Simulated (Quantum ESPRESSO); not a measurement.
# AlGa3N4 (ordered alloy, x = 0.75, cubic ordering, run in its primitive cell, cell built by hand): band edges, effective masses and transport, part 4 of 7

How do electrons and holes move in AlGa3N4 (ordered alloy, x = 0.75, cubic ordering, run in its primitive cell, cell built by hand)? Find the band edges, their curvature and the transport coefficients against doping.

Quantum ESPRESSO 7.5; DFT PBEsol, scalar-relativistic, plane waves, GBRV ultrasoft pseudopotentials.

So far, gap on the ground-state mesh (eV): step 2 (a first look on a coarse mesh) 2.25; step 3 (relaxation) 2.31. The relaxed cell has a = 4.467 Å (conventional setting).

The structure was built from a prototype and need not be the compound's stable phase.

## (5) Band mesh and path

Transport needs the bands over the whole zone. They are solved at fixed density on 12×12×12 points, with empty bands.

nscf.in reads:

```
&CONTROL
  verbosity = 'high'
  calculation = 'nscf'
  prefix      = 'x'
  outdir      = './tmp'
  pseudo_dir  = './pseudo'
/
&SYSTEM
  nbnd = 54
  ibrav       = 0
  nat         = 8
  ntyp        = 3
  ecutwfc     = 45.0
  ecutrho     = 270.0
  occupations = 'fixed'
/
&ELECTRONS
  diago_full_acc = .true.
  diago_thr_init = 1.0d-9
  conv_thr         = 1.0d-12
  mixing_beta      = 0.7
  electron_maxstep = 100
/
ATOMIC_SPECIES
 Ga     69.7230  Ga.upf
 Al     26.9815  Al.upf
 N      14.0070  N.upf
CELL_PARAMETERS angstrom
     4.466595020    0.000000000    0.000000000
     0.000000000    4.466595020    0.000000000
     0.000000000    0.000000000    4.466595020
ATOMIC_POSITIONS crystal
 Ga     0.000000000   0.000000000   0.500000000
 Ga     0.000000000   0.500000000   0.000000000
 Ga     0.500000000   0.000000000   0.000000000
 Al     0.500000000   0.500000000   0.500000000
 N      0.255080209   0.255080209   0.744919791
 N      0.255080209   0.744919791   0.255080209
 N      0.744919791   0.255080209   0.255080209
 N      0.744919791   0.744919791   0.744919791
K_POINTS automatic
 12 12 12 0 0 0
```

Launch:

```console
$ OMP_NUM_THREADS=1 mpirun -n 4 pw.x -nk 4 -in nscf.in > nscf.out
```

The log of the run:

```text
[banner, memory and clock lines left out]
Program PWSCF v.7.5

     Atomic positions and unit cell read from directory:
     ./tmp/x.save/

     Message from routine setup:
     using ibrav=0 with symmetry is DISCOURAGED, use correct ibrav instead

     G-vector sticks info

     bravais-lattice index     =            0
     lattice parameter (alat)  =       8.4406  a.u.
     unit-cell volume          =     601.3486 (a.u.)^3
     number of atoms/cell      =            8
     number of atomic types    =            3
     number of electrons       =        80.00
     number of Kohn-Sham states=           54
     kinetic-energy cutoff     =      45.0000  Ry
     charge density cutoff     =     270.0000  Ry
     Exchange-correlation= SLA  PW   PSX  PSC
                           (   1   4  10   8   0   0   0)

     celldm(1)=   8.440641  celldm(2)=   0.000000  celldm(3)=   0.000000
     celldm(4)=   0.000000  celldm(5)=   0.000000  celldm(6)=   0.000000

     crystal axes: (cart. coord. in units of alat)
               a(1) = (   1.000000   0.000000   0.000000 )
               a(2) = (   0.000000   1.000000   0.000000 )
               a(3) = (   0.000000   0.000000   1.000000 )

     reciprocal axes: (cart. coord. in units 2 pi/alat)
               b(1) = (  1.000000  0.000000  0.000000 )
               b(2) = (  0.000000  1.000000  0.000000 )
               b(3) = (  0.000000  0.000000  1.000000 )

     PseudoPot. # 1 for Ga read from file:
     ./pseudo/Ga.upf
     Pseudo is Ultrasoft + core correction, Zval = 19.0
     Using radial grid of  871 points,  6 beta functions with:
                l(1) =   0
                l(2) =   0
                l(3) =   1
                l(4) =   1
                l(5) =   2
                l(6) =   2
     Q(r) pseudized with  8 coefficients,  rinner =    1.250   1.250   1.250
                                                       1.250   1.250

     PseudoPot. # 2 for Al read from file:
     ./pseudo/Al.upf
     Pseudo is Ultrasoft + core correction, Zval =  3.0
     Using radial grid of  893 points,  3 beta functions with:
                l(1) =   0
                l(2) =   1
                l(3) =   2
     Q(r) pseudized with  8 coefficients,  rinner =    0.900   0.900   0.900
                                                       0.900   0.900

     PseudoPot. # 3 for N  read from file:
     ./pseudo/N.upf
     Pseudo is Ultrasoft + core correction, Zval =  5.0
     Using radial grid of  729 points,  4 beta functions with:
                l(1) =   0
                l(2) =   0
                l(3) =   1
                l(4) =   1
     Q(r) pseudized with  8 coefficients,  rinner =    0.900   0.900   0.900

     atomic species   valence    mass     pseudopotential
     Ga               19.00    69.72300     Ga( 1.00)
     Al                3.00    26.98150     Al( 1.00)
     N                 5.00    14.00700     N ( 1.00)

     24 Sym. Ops. (no inversion) found

   Cartesian axes

     site n.     atom                  positions (alat units)
         1        Ga     tau(   1) = (   0.0000000   0.0000000   0.5000000  )
         2        Ga     tau(   2) = (   0.0000000   0.5000000   0.0000000  )
         3        Ga     tau(   3) = (   0.5000000   0.0000000   0.0000000  )
         4        Al     tau(   4) = (   0.5000000   0.5000000   0.5000000  )
         5        N      tau(   5) = (   0.2550802   0.2550802   0.7449198  )
         6        N      tau(   6) = (   0.2550802   0.7449198   0.2550802  )
         7        N      tau(   7) = (   0.7449198   0.2550802   0.2550802  )
         8        N      tau(   8) = (   0.7449198   0.7449198   0.7449198  )

   Crystallographic axes

     site n.     atom                  positions (cryst. coord.)
         1        Ga     tau(   1) = (  0.0000000  0.0000000  0.5000000  )
         2        Ga     tau(   2) = (  0.0000000  0.5000000  0.0000000  )
         3        Ga     tau(   3) = (  0.5000000  0.0000000  0.0000000  )
         4        Al     tau(   4) = (  0.5000000  0.5000000  0.5000000  )
         5        N      tau(   5) = (  0.2550802  0.2550802  0.7449198  )
         6        N      tau(   6) = (  0.2550802  0.7449198  0.2550802  )
         7        N      tau(   7) = (  0.7449198  0.2550802  0.2550802  )
         8        N      tau(   8) = (  0.7449198  0.7449198  0.7449198  )

     number of k points=    84
                       cart. coord. in units 2pi/alat
        k(    1) = (   0.0000000   0.0000000   0.0000000), wk =   0.0011574
        k(    2) = (   0.0000000   0.0000000   0.0833333), wk =   0.0069444
        k(    3) = (   0.0000000   0.0000000   0.1666667), wk =   0.0069444
        k(    4) = (   0.0000000   0.0000000   0.2500000), wk =   0.0069444
        k(    5) = (   0.0000000   0.0000000   0.3333333), wk =   0.0069444
        k(    6) = (   0.0000000   0.0000000   0.4166667), wk =   0.0069444
        [...]

                       cryst. coord.
        k(    1) = (   0.0000000   0.0000000   0.0000000), wk =   0.0011574
        k(    2) = (   0.0000000   0.0000000   0.0833333), wk =   0.0069444
        k(    3) = (   0.0000000   0.0000000   0.1666667), wk =   0.0069444
        k(    4) = (   0.0000000   0.0000000   0.2500000), wk =   0.0069444
        k(    5) = (   0.0000000   0.0000000   0.3333333), wk =   0.0069444
        k(    6) = (   0.0000000   0.0000000   0.4166667), wk =   0.0069444
        [...]

     Dense  grid:    45025 G-vectors     FFT dimensions: (  45,  45,  45)

     Smooth grid:    24405 G-vectors     FFT dimensions: (  40,  40,  40)

     Dynamical RAM for                 wfc:       2.53 MB

     Dynamical RAM for     wfc (w. buffer):       2.53 MB

     Dynamical RAM for           str. fact:       2.06 MB

     Dynamical RAM for           local pot:       0.00 MB

     Dynamical RAM for          nlocal pot:       4.44 MB

     Dynamical RAM for                qrad:       3.96 MB

     Dynamical RAM for          rho,v,vnew:       4.15 MB

     Dynamical RAM for           G-vectors:       2.76 MB

     Dynamical RAM for          h,s,v(r/c):       0.53 MB

     Dynamical RAM for          <psi|beta>:       0.08 MB

     Dynamical RAM for                 psi:       5.05 MB

     Dynamical RAM for                hpsi:       5.05 MB

     Dynamical RAM for                spsi:       5.05 MB

     Dynamical RAM for      wfcinit/wfcrot:       5.12 MB

     Dynamical RAM for           addusdens:      33.15 MB

     The potential is recalculated from file :
     ./tmp/x.save/charge-density

     Starting wfcs are   56 randomized atomic wfcs

     Band Structure Calculation
     Davidson diagonalization with overlap

     Computing kpt #:     1  of    21 on this pool

     Computing kpt #:     2  of    21 on this pool

     Computing kpt #:     3  of    21 on this pool

     Computing kpt #:     4  of    21 on this pool

     Computing kpt #:     5  of    21 on this pool

     Computing kpt #:     6  of    21 on this pool

     Computing kpt #:     7  of    21 on this pool

     Computing kpt #:     8  of    21 on this pool

     Computing kpt #:     9  of    21 on this pool

     Computing kpt #:    10  of    21 on this pool

     Computing kpt #:    11  of    21 on this pool

     Computing kpt #:    12  of    21 on this pool

     Computing kpt #:    13  of    21 on this pool

     Computing kpt #:    14  of    21 on this pool

     Computing kpt #:    15  of    21 on this pool

     Computing kpt #:    16  of    21 on this pool

     Computing kpt #:    17  of    21 on this pool

     Computing kpt #:    18  of    21 on this pool

     Computing kpt #:    19  of    21 on this pool

     Computing kpt #:    20  of    21 on this pool

     Computing kpt #:    21  of    21 on this pool

     ethr =  1.00E-09,  avg # of iterations = 35.3

     End of band structure calculation

          k = 0.0000 0.0000 0.0000 (  3071 PWs)   bands (ev):

   -82.4690 -82.4690 -82.4690 -82.4577 -82.4577 -82.4577 -82.4570 -82.4570
   -82.4570  -5.8764  -4.5671  -4.5671  -4.5671  -3.2979  -3.2805  -3.2805
    -3.2805  -3.1989  -3.1989  -3.0590  -3.0590  -3.0590  -3.0171  -3.0171
    -2.9601  -1.5757  -1.5757  -1.5757   3.7296   3.7296   4.5115   7.3309
     7.3309   7.3309   7.3371   7.3371   7.3371   9.8273   9.8273   9.8273
    12.1338  13.1600  13.1600  13.1600  16.2671  16.2671  18.1583  20.5799
    20.5799  20.5799  21.8767  21.8767  22.1389  24.1767

          k = 0.0000 0.0000 0.0833 (  3034 PWs)   bands (ev):

   -82.4688 -82.4688 -82.4688 -82.4574 -82.4574 -82.4574 -82.4569 -82.4569
   -82.4568  -5.8474  -4.5763  -4.5676  -4.5676  -3.2982  -3.2798  -3.2798
    -3.2727  -3.1977  -3.1953  -3.0674  -3.0674  -3.0587  -3.0203  -3.0171
    -2.9626  -1.6561  -1.5595  -1.5595   3.7590   3.8143   4.5578   7.2542
     7.2546   7.2546   7.2717   7.3706   7.3706   9.6051   9.7797   9.7797
    12.3634  13.2400  13.3159  13.3159  16.3266  16.3975  18.2328  20.4278
    20.6358  20.6358  21.8178  21.8399  22.0778  23.9467

          k = 0.0000 0.0000 0.1667 (  3042 PWs)   bands (ev):

   -82.4689 -82.4688 -82.4688 -82.4574 -82.4573 -82.4573 -82.4572 -82.4570
   -82.4570  -5.7624  -4.6056  -4.5688  -4.5688  -3.2945  -3.2773  -3.2773
    -3.2540  -3.1936  -3.1852  -3.0903  -3.0903  -3.0578  -3.0293  -3.0170
    -2.9696  -1.8706  -1.5156  -1.5156   3.8449   4.0272   4.7102   7.0279
[...]
20.7968  20.7968  21.6410  21.7305  21.9188  23.3217

          k = 0.0000 0.0000 0.2500 (  3054 PWs)   bands (ev):

[...]
6.8049   6.8049   6.8794   7.6460   7.6460   8.5070   9.4159   9.4159
    13.4742  13.8379  14.3770  14.3770  16.7146  17.2764  18.6748  19.5916
    21.0442  21.0442  21.3817  21.5545  21.6959  22.4738

     [... levels at further points cut ...]
          k =-0.5000-0.5000-0.5000 (  3112 PWs)   bands (ev):

   -82.4700 -82.4689 -82.4689 -82.4580 -82.4580 -82.4580 -82.4573 -82.4573
   -82.4573  -4.9189  -4.7188  -4.7188  -4.7188  -3.2874  -3.2874  -3.2874
    -3.2163  -3.2163  -3.0925  -3.0925  -3.0925  -2.9931  -2.9931  -2.9931
    -2.1141  -2.1141  -2.1141  -1.6502   2.8606   2.8606   2.8606   3.4690
     8.8215   8.8215   8.8215   9.0693   9.0693   9.1349   9.1349   9.1349
    14.7528  14.7528  14.7528  15.9850  18.7431  18.7431  18.7431  19.1288
    19.7356  19.7356  20.5142  20.5142  20.5142  20.5288

     highest occupied, lowest unoccupied level (ev):     9.8273   12.1338

     XML data file, pseudopotentials, collected wavefunctions
```

Run time: 46 s. Hardware: 4 MPI ranks of Arm Neoverse V2, shared host; peak memory 0.08 GiB; 3 min of CPU time.

This step gave:

```
gap on the band mesh : 2.307 eV
```

(Continued in part 5 of 7.)

[Launcher and loader lines and one remark on files are left out of these logs.]

[Logs are printed without paths, hosts, clocks, repeated set-up lines and the standing remarks that a program may print on its own settings, such as how far it seeks lower states.]

[Hosts, paths, dates, database ids (printed as entryN), source tags and the programs' standing remarks are cut or masked in the printed files.]
